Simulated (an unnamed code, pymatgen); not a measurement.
**Powder pattern of TlAg₃Au₂**

Space group P6/mmm (no. 191), a = 5.6692 Å, c = 4.6530 Å.

| site | atom | x | y | z |
| --- | --- | --- | --- | --- |
| 1a | Tl | 0 | 0 | 0 |
| 2c | Au | 2/3 | 1/3 | 0 |
| 3g | Ag | 0 | 1/2 | 1/2 |

A made-up structure: cell and coordinates come from a PBE relaxation of a made-up starting structure.

Q: Which lines appear with neutrons of λ = 1.1545 Å between 0° and 80°, and how strong are they (lines of intensity 2 or more; isotropic B of 0.33 Å² (Tl), 0.35 Å² (Au) and 0.37 Å² (Ag))?

```tsv
2θ (°)	d (Å)	I	hkl
13.504	4.9096	5.2	100
14.253	4.6530	2.7	001
19.683	3.3773	10.8	101
23.500	2.8346	25.1	110
27.201	2.4548	20.5	200
27.591	2.4208	100.0	111
28.732	2.3265	30.0	002
30.837	2.1712	24.7	201
37.446	1.7983	20.2	112
39.133	1.7237	5.7	211
39.979	1.6886	19.4	202
41.308	1.6365	8.4	300
43.913	1.5438	40.8	301
45.947	1.4790	2.1	103
48.070	1.4173	33.5	220
50.206	1.3606	31.8	113
51.094	1.3385	11.3	302
52.238	1.3112	9.0	203
52.425	1.3069	3.3	311
56.107	1.2274	5.2	400
56.968	1.2104	49.1	222
58.033	1.1901	2.7	213
58.207	1.1868	7.4	401
59.503	1.1633	7.6	004
61.697	1.1258	22.0	303
63.646	1.0947	2.3	321
64.246	1.0856	8.1	402
64.877	1.0762	7.4	114
65.203	1.0714	7.3	410
66.615	1.0512	7.7	204
67.132	1.0441	38.1	411
68.682	1.0233	2.0	313
72.766	0.9731	12.3	412
73.704	0.9625	5.0	403
75.009	0.9481	5.9	304
75.315	0.9449	2.9	330
76.946	0.9278	6.1	420
77.131	0.9260	15.3	331
78.750	0.9099	8.9	421
79.879	0.8992	28.1	224
```

The strongest lines are 111 at 27.59°, 222 at 56.97° and 301 at 43.91°. Calculated with pymatgen: kinematic powder neutron diffraction, constant wavelength, bound coherent scattering lengths of natural elements, Lorentz factor 1/(sin² θ cos θ), nuclear scattering alone.

Intensity goes as |F|² × multiplicity × Lorentz factor, with F = Σ b exp(−B s²) × Σ exp 2πi(hx + ky + lz) over the elements, s = sin θ/λ (b in fm):

| hkl | s (Å⁻¹) | Tl: b·T × phase sum | Au: b·T × phase sum | Ag: b·T × phase sum | abs F | m | L | I |
| --- | --- | --- | --- | --- | --- | --- | --- | --- |
| 111 | 0.207 | 8.65 × (1.00) | 7.52 × (2.00) | 5.83 × (1.00) | 29.5 | 12 | 18.1 | 100.0 |
| 103 | 0.338 | 8.45 × (1.00) | 7.33 × (-1.00) | 5.68 × (1.00) | 6.8 | 12 | 7.1 | 2.1 |
| 211 | 0.290 | 8.54 × (1.00) | 7.41 × (-1.00) | 5.74 × (1.00) | 6.9 | 24 | 9.5 | 5.7 |

For 111, |F| is 72 % of what all atoms in phase would give; for 103 it is 17 %.

Measured cost of the runs behind these results (TlAg3Au2), all on 4 threads of Arm Neoverse V1, shared host:

| program | run | level | atoms | k-mesh | cutoff | wall time |
| --- | --- | --- | --- | --- | --- | --- |
| pymatgen | neutron powder pattern | – | – | – | – | 1.5 s |
| unnamed code | cell relaxation | PBE | 6 | 6×6×7 | 420 eV | 24 s |

[Logs are printed without paths, hosts, clocks, repeated set-up lines and the standing remarks that a program may print on its own settings, such as how far it seeks lower states.]

[A formula made up here can match a known compound.]
